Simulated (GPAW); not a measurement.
## A Na chain with one bond drawn out by 0.6 Å: converging a transmission

How do the numerical settings move the conductance of a Na chain with one bond drawn out by 0.6 Å?

Main program and level: GPAW 26.7.0; GPAW LCAO, PAW setups; Landauer transmission from Green's functions with principal layers (ASE), zero bias.

Report form: the programs' logs are mostly left out.

## 1. The structure

The cell holds 12 atoms: 12 Na. Cell: a = 9.000 Å, b = 9.000 Å, c = 40.200 Å, α = 90.0°, β = 90.0°, γ = 90.0°. Regions: left lead, 6 atoms (6 Na); right lead, 6 atoms (6 Na). Vacuum lies along a and b. The structure is stacked along c, and the current runs across the ab planes.

## 2. The reference run

All settings start at ordinary values; they are then varied in turn, with meshes following the cell where its length changes.

run.py

```python
import json
import numpy as np
from ase import Atoms
from ase.transport.calculators import TransportCalculator
from gpaw import GPAW, FermiDirac
from gpaw.lcao.tools import get_lcao_hamiltonian
from scipy.linalg import eigh

# The junction with lead layers at both ends, along the third cell vector
device = Atoms(
    ['Na', 'Na', 'Na', 'Na', 'Na', 'Na', 'Na', 'Na', 'Na', 'Na', 'Na', 'Na'],
    positions=[
        [4.50000, 4.50000, 1.65000],
        [4.50000, 4.50000, 4.95000],
        [4.50000, 4.50000, 8.25000],
        [4.50000, 4.50000, 11.55000],
        [4.50000, 4.50000, 14.85000],
        [4.50000, 4.50000, 18.15000],
        [4.50000, 4.50000, 22.05000],
        [4.50000, 4.50000, 25.35000],
        [4.50000, 4.50000, 28.65000],
        [4.50000, 4.50000, 31.95000],
        [4.50000, 4.50000, 35.25000],
        [4.50000, 4.50000, 38.55000]],
    cell=[[9.0, 0.0, 0.0], [0.0, 9.0, 0.0], [0.0, 0.0, 40.2]],
    pbc=True)

# One principal layer of the lead: the first 4 atoms of the device
lead = Atoms(
    ['Na', 'Na', 'Na', 'Na'],
    positions=[
        [4.50000, 4.50000, 1.65000],
        [4.50000, 4.50000, 4.95000],
        [4.50000, 4.50000, 8.25000],
        [4.50000, 4.50000, 11.55000]],
    cell=[[9.0, 0.0, 0.0], [0.0, 9.0, 0.0], [0.0, 0.0, 13.2]],
    pbc=True)

settings = dict(mode='lcao', basis='dzp', xc='LDA', h=0.2,
                occupations=FermiDirac(0.1), maxiter=250,
                mixer=dict(beta=0.1, nmaxold=8, weight=100.0),
                convergence=dict(density=0.0001))
energies = np.arange(-2, 2 + 1e-9, 0.05)
eta = 0.0001
n1, n2 = 1, 1
# k and -k transmit alike, so half of the mesh across the current serves
mesh = [(i, j) for i in range(n1) for j in range(n2) if (i, j) <= (-i % n1, -j % n2)]
weights = np.array([1 if (i, j) == (-i % n1, -j % n2) else 2 for i, j in mesh]) / (n1 * n2)

# [... helper functions left out ...]
fermi_lead = ground_state(lead, (1, 1, 9), 'lead.txt')
fermi_device = ground_state(device, (1, 1, 2), 'device.txt')
# [... loop over the mesh left out, but for ...]
        # Shift the lead onto the potential of the device's first layer
        shift = ((H[:, 0, 0] - H0[:, 0, 0]) / S0[0, 0]).real.mean()
# [...]
kT = 8.617333e-5 * 200
bias = [0.1, 0.2, 0.5, 1.0, 1.5, 2.0]
# [... integrals and printing left out ...]
```

The run is started by

```bash
$ OMP_NUM_THREADS=1 OPENBLAS_NUM_THREADS=1 python run.py
```

Elapsed: 55 s, on 1 thread of Arm Neoverse V2, shared host; peak memory 1.4 GiB.

This step gave:

| Quantity | Value |
| --- | --- |
| conductance | 0.9575 G₀ |
| largest coupling past the next principal layer | 2.46e-11 eV |
| largest misfit of the first principal layer | 0.007574 eV |
| shift that aligns the lead | 0.001087 eV |
| basis functions of the junction | 204 |
| basis functions of a principal layer | 68 |
| transmission at the Fermi level (one spin) | 0.9578 |

One spin. Transmission, zone mean against energy, zero at the Fermi level:

energy (eV), transmission, zone mean and a bar:
```
    -2.00       0.00 
    -1.85       0.00 
    -1.70       0.00 
    -1.60       0.00 
    -1.45       0.00 
    -1.30       0.00 
    -1.15       0.00 
    -1.05       0.00 
    -0.90       0.00 
    -0.75       0.57 ######
    -0.60       0.82 #########
    -0.50       0.87 ##########
    -0.35       0.91 ##########
    -0.20       0.94 ##########
    -0.05       0.96 ###########
     0.00       0.96 ###########
     0.05       0.96 ###########
     0.20       0.96 ###########
     0.35       0.96 ###########
     0.50       0.96 ###########
     0.60       0.97 ###########
     0.75       0.98 ###########
     0.90       0.98 ###########
     1.05       0.99 ###########
     1.15       0.99 ###########
     1.30       0.99 ###########
     1.45       1.00 ###########
     1.60       1.00 ###########
     1.70       1.00 ###########
     1.85       2.21 ########################
     2.00       2.73 ##############################
```

Not self-consistent under bias; the bias window is split evenly. The current through one cell, from the zero-bias transmission by bias:

```
bias (V)  current through one cell, from the zero-bias transmission (μA)
   0.100                                                            7.42
   0.200                                                            14.8
   0.500                                                            37.0
   1.000                                                            73.1
   1.500                                                             107
   2.000                                                             127
```

Couplings past the next layer reach 2.5e-11 eV, small enough to drop; the matrix elements of the cell's first layer differ from the bulk lead's by up to 0.0076 eV. That layer keeps its own values in the calculation, and only beyond it is the lead taken as perfect. The Fermi levels of lead and junction count from different zeros of potential, one for each periodic cell; with both set to zero, the small remaining shift is what aligns them. By hand: G = 0.9575 × 77.48 μS = 74.2 μS, a resistance of 13.5 kΩ; at 0.1 V a linear junction would pass 7.42 μA, and the integral over the bias window gives 7.42 μA.

## 3. Varying the k-points along the lead: lead_nz = 2

The lead's own mesh along the current sets its density and potential; where the lead is aligned to the junction's end layer, a rigid shift drops out.

run.py: that of step 2 with these lines changed.

```diff
@@ -50,3 +50,3 @@
 # [... helper functions left out ...]
-fermi_lead = ground_state(lead, (1, 1, 9), 'lead.txt')
+fermi_lead = ground_state(lead, (1, 1, 2), 'lead.txt')
 fermi_device = ground_state(device, (1, 1, 2), 'device.txt')
```

The job ended after 52 s (1 thread; peak memory 1.4 GiB).

Numbers from this step:

```
conductance                                 : 0.9574 G₀
largest misfit of the first principal layer : 0.02426 eV
shift that aligns the lead                  : -0.006863 eV
transmission at the Fermi level (one spin)  : 0.9576
```

One spin. Transmission, zone mean against energy, zero at the Fermi level:

energy (eV), transmission, zone mean and a bar:
```
    -2.00       0.00 
    -1.90       0.00 
    -1.80       0.00 
    -1.70       0.00 
    -1.55       0.00 
    -1.45       0.00 
    -1.35       0.00 
    -1.25       0.00 
    -1.15       0.00 
    -1.05       0.00 
    -0.90       0.00 
    -0.80       0.24 ###
    -0.70       0.70 ########
    -0.60       0.82 #########
    -0.50       0.87 ##########
    -0.40       0.90 ##########
    -0.25       0.94 ##########
    -0.15       0.95 ##########
    -0.05       0.96 ###########
     0.00       0.96 ###########
     0.05       0.96 ###########
     0.15       0.96 ###########
     0.25       0.96 ###########
     0.40       0.96 ###########
     0.50       0.96 ###########
     0.60       0.97 ###########
     0.70       0.97 ###########
     0.80       0.98 ###########
     0.90       0.98 ###########
     1.05       0.99 ###########
     1.15       0.99 ###########
     1.25       0.99 ###########
     1.35       1.00 ###########
     1.45       1.00 ###########
     1.55       1.00 ###########
     1.70       1.00 ###########
     1.80       1.00 ###########
     1.90       2.54 ############################
     2.00       2.72 ##############################
```

Not self-consistent under bias; the bias window is split evenly. The current through one cell, from the zero-bias transmission by bias:

```
bias (V)  current through one cell, from the zero-bias transmission (μA)
   0.100                                                            7.42
   0.200                                                            14.8
   0.500                                                            37.0
   1.000                                                            73.1
   1.500                                                             107
   2.000                                                             127
```

The conductance equals that of the base run to 0.2 %.

## 4. Varying the k-points along the lead: lead_nz = 4

run.py: that of step 3 with these lines changed.

```diff
@@ -50,3 +50,3 @@
 # [... helper functions left out ...]
-fermi_lead = ground_state(lead, (1, 1, 2), 'lead.txt')
+fermi_lead = ground_state(lead, (1, 1, 4), 'lead.txt')
 fermi_device = ground_state(device, (1, 1, 2), 'device.txt')
```

The job ended after 55 s (1 thread; peak memory 1.4 GiB).

This step gave:

* conductance: 0.9575 G₀
* largest misfit of the first principal layer: 0.008057 eV
* shift that aligns the lead: -0.002666 eV
* transmission at the Fermi level (one spin): 0.9578

One spin. Table of transmission, zone mean by energy, zero at the Fermi level:

```
energy (eV)  transmission, zone mean
     -2.000                  6.6e-10
     -1.800                  6.5e-10
     -1.600                  6.3e-10
     -1.400                  6.1e-10
     -1.200                  5.5e-10
     -1.000                  2.8e-10
     -0.800                    0.239
     -0.600                    0.818
     -0.400                    0.902
     -0.200                    0.943
      0.000                    0.958
      0.200                    0.959
      0.400                    0.961
      0.600                    0.969
      0.800                    0.979
      1.000                    0.986
      1.200                    0.992
      1.400                    0.996
      1.600                    0.999
      1.800                    0.995
      2.000                     2.73
```

Not self-consistent under bias; the bias window is split evenly. Table of current through one cell, from the zero-bias transmission by bias:

```
bias (V)  current through one cell, from the zero-bias transmission (μA)
   0.100                                                            7.42
   0.200                                                            14.8
   0.500                                                            37.0
   1.000                                                            73.1
   1.500                                                             107
   2.000                                                             127
```

The conductance equals that of the base run to 0.2 %.

## 5. K-points along the lead: lead_nz = 8

run.py: that of step 4 with these lines changed.

```diff
@@ -50,3 +50,3 @@
 # [... helper functions left out ...]
-fermi_lead = ground_state(lead, (1, 1, 4), 'lead.txt')
+fermi_lead = ground_state(lead, (1, 1, 8), 'lead.txt')
 fermi_device = ground_state(device, (1, 1, 2), 'device.txt')
```

The job ended after 58 s (1 thread; peak memory 1.4 GiB).

One spin. The transmission, zone mean by energy, zero at the Fermi level:

```
energy (eV)  transmission, zone mean
      -2.00                  6.6e-10
      -1.90                  6.6e-10
      -1.80                  6.5e-10
      -1.70                  6.4e-10
      -1.55                  6.3e-10
      -1.45                  6.2e-10
      -1.35                  6.0e-10
      -1.25                  5.7e-10
      -1.15                  5.2e-10
      -1.05                  4.1e-10
      -0.90                   2.5e-9
      -0.80                    0.239
      -0.70                    0.700
      -0.60                    0.818
      -0.50                    0.870
      -0.40                    0.902
      -0.25                    0.935
      -0.15                    0.949
      -0.05                    0.956
       0.00                    0.958
       0.05                    0.959
       0.15                    0.959
       0.25                    0.959
       0.40                    0.961
       0.50                    0.965
       0.60                    0.969
       0.70                    0.974
       0.80                    0.979
       0.90                    0.983
       1.05                    0.988
       1.15                    0.991
       1.25                    0.993
       1.35                    0.995
       1.45                    0.997
       1.55                    0.998
       1.70                    0.998
       1.80                    0.995
       1.90                     2.52
       2.00                     2.73
```

The conductance equals that of the base run to 0.2 %.

## 6. K-points along the lead: lead_nz = 30

run.py: that of step 5 with these lines changed.

```diff
@@ -50,3 +50,3 @@
 # [... helper functions left out ...]
-fermi_lead = ground_state(lead, (1, 1, 8), 'lead.txt')
+fermi_lead = ground_state(lead, (1, 1, 30), 'lead.txt')
 fermi_device = ground_state(device, (1, 1, 2), 'device.txt')
```

It took 72 s on 1 thread; peak memory 1.4 GiB.

One spin. Transmission, zone mean against energy, zero at the Fermi level:

energy (eV), transmission, zone mean and a bar:
```
    -2.00       0.00 
    -1.90       0.00 
    -1.80       0.00 
    -1.70       0.00 
    -1.55       0.00 
    -1.45       0.00 
    -1.35       0.00 
    -1.25       0.00 
    -1.15       0.00 
    -1.05       0.00 
    -0.90       0.00 
    -0.80       0.24 ###
    -0.70       0.70 ########
    -0.60       0.82 #########
    -0.50       0.87 ##########
    -0.40       0.90 ##########
    -0.25       0.94 ##########
    -0.15       0.95 ##########
    -0.05       0.96 ###########
     0.00       0.96 ###########
     0.05       0.96 ###########
     0.15       0.96 ###########
     0.25       0.96 ###########
     0.40       0.96 ###########
     0.50       0.96 ###########
     0.60       0.97 ###########
     0.70       0.97 ###########
     0.80       0.98 ###########
     0.90       0.98 ###########
     1.05       0.99 ###########
     1.15       0.99 ###########
     1.25       0.99 ###########
     1.35       1.00 ###########
     1.45       1.00 ###########
     1.55       1.00 ###########
     1.70       1.00 ###########
     1.80       0.99 ###########
     1.90       2.52 ############################
     2.00       2.73 ##############################
```

The conductance equals that of the base run to 0.2 %.

## 7. Convergence in the k-points along the lead

The runs and the base run on one axis.

This step: convergence of the conductance (GPAW 26.7.0).

The conductance stays at 0.958 G₀ for k-points along the lead from 2 to 30.

## 8. Smearing: width = 0.01

Smearing helps the SCF of a metal converge, but it blurs occupations at band edges near the Fermi level.

This step: GPAW LCAO, PAW setups; Landauer transmission from Green's functions with principal layers (ASE), zero bias (GPAW 26.7.0).

run.py: that of step 6 with these lines changed.

```diff
@@ -39,3 +39,3 @@
 settings = dict(mode='lcao', basis='dzp', xc='LDA', h=0.2,
-                occupations=FermiDirac(0.1), maxiter=250,
+                occupations=FermiDirac(0.01), maxiter=250,
                 mixer=dict(beta=0.1, nmaxold=8, weight=100.0),
@@ -50,3 +50,3 @@
 # [... helper functions left out ...]
-fermi_lead = ground_state(lead, (1, 1, 30), 'lead.txt')
+fermi_lead = ground_state(lead, (1, 1, 9), 'lead.txt')
 fermi_device = ground_state(device, (1, 1, 2), 'device.txt')
```

Elapsed: 62 s, on 1 thread; peak memory 1.4 GiB.

Numbers from this step:

| Item | Value |
| --- | --- |
| conductance | 0.9845 G₀ |
| largest misfit of the first principal layer | 0.01921 eV |
| shift that aligns the lead | 0.001293 eV |
| transmission at the Fermi level (one spin) | 0.9852 |

One spin. Table of transmission, zone mean by energy, zero at the Fermi level:

energy (eV), transmission, zone mean and a bar:
```
   -2.000       0.00 
   -1.800       0.00 
   -1.600       0.00 
   -1.400       0.00 
   -1.200       0.00 
   -1.000       0.00 
   -0.800       0.12 #
   -0.600       0.82 #########
   -0.400       0.88 ##########
   -0.200       0.95 ##########
    0.000       0.99 ###########
    0.200       0.97 ###########
    0.400       0.95 ##########
    0.600       0.97 ###########
    0.800       0.98 ###########
    1.000       0.99 ###########
    1.200       0.99 ###########
    1.400       1.00 ###########
    1.600       1.00 ###########
    1.800       0.99 ###########
    2.000       2.73 ##############################
```

Not self-consistent under bias; the bias window is split evenly. Table of current through one cell, from the zero-bias transmission by bias:

```
bias (V)  current through one cell, from the zero-bias transmission (μA)
   0.100                                                            7.62
   0.200                                                            15.2
   0.500                                                            37.7
   1.000                                                            73.6
   1.500                                                             107
   2.000                                                             127
```

The conductance, 0.984 G₀, lies 2.8 % above that of the base run.

## 9. Smearing: width = 0.03

run.py: that of step 8 with these lines changed.

```diff
@@ -39,3 +39,3 @@
 settings = dict(mode='lcao', basis='dzp', xc='LDA', h=0.2,
-                occupations=FermiDirac(0.01), maxiter=250,
+                occupations=FermiDirac(0.03), maxiter=250,
                 mixer=dict(beta=0.1, nmaxold=8, weight=100.0),
```

Elapsed: 61 s, on 1 thread; peak memory 1.4 GiB.

Numbers from this step:

* conductance: 0.9706 G₀
* largest misfit of the first principal layer: 0.01278 eV
* shift that aligns the lead: 9.83e-4 eV
* transmission at the Fermi level (one spin): 0.9712

One spin. The transmission, zone mean by energy, zero at the Fermi level:

```
energy (eV)  transmission, zone mean
      -2.00                  6.9e-10
      -1.90                  6.9e-10
      -1.80                  6.8e-10
      -1.70                  6.7e-10
      -1.55                  6.6e-10
      -1.45                  6.5e-10
      -1.35                  6.3e-10
      -1.25                  6.0e-10
      -1.15                  5.6e-10
      -1.05                  4.5e-10
      -0.90                   1.1e-9
      -0.80                    0.118
      -0.70                    0.675
      -0.60                    0.814
      -0.50                    0.863
      -0.40                    0.890
      -0.25                    0.933
      -0.15                    0.957
      -0.05                    0.969
       0.00                    0.971
       0.05                    0.971
       0.15                    0.967
       0.25                    0.961
       0.40                    0.957
       0.50                    0.960
       0.60                    0.967
       0.70                    0.974
       0.80                    0.980
       0.90                    0.984
       1.05                    0.988
       1.15                    0.990
       1.25                    0.992
       1.35                    0.995
       1.45                    0.997
       1.55                    0.998
       1.70                    0.998
       1.80                    0.995
       1.90                     2.47
       2.00                     2.72
```

Not self-consistent under bias; the bias window is split evenly. The current through one cell, from the zero-bias transmission by bias:

```
bias (V)  current through one cell, from the zero-bias transmission (μA)
   0.100                                                            7.52
   0.200                                                            15.0
   0.500                                                            37.3
   1.000                                                            73.2
   1.500                                                             106
   2.000                                                             127
```

The conductance, 0.971 G₀, lies 1.4 % above that of the base run.

(Continued in part 2 of 3.)

[Logs are printed without paths, hosts, clocks, repeated set-up lines and the standing remarks that a program may print on its own settings, such as how far it seeks lower states.]

[Hosts, paths, dates, database ids (printed as entryN), source tags and the programs' standing remarks are cut or masked in the printed files.]
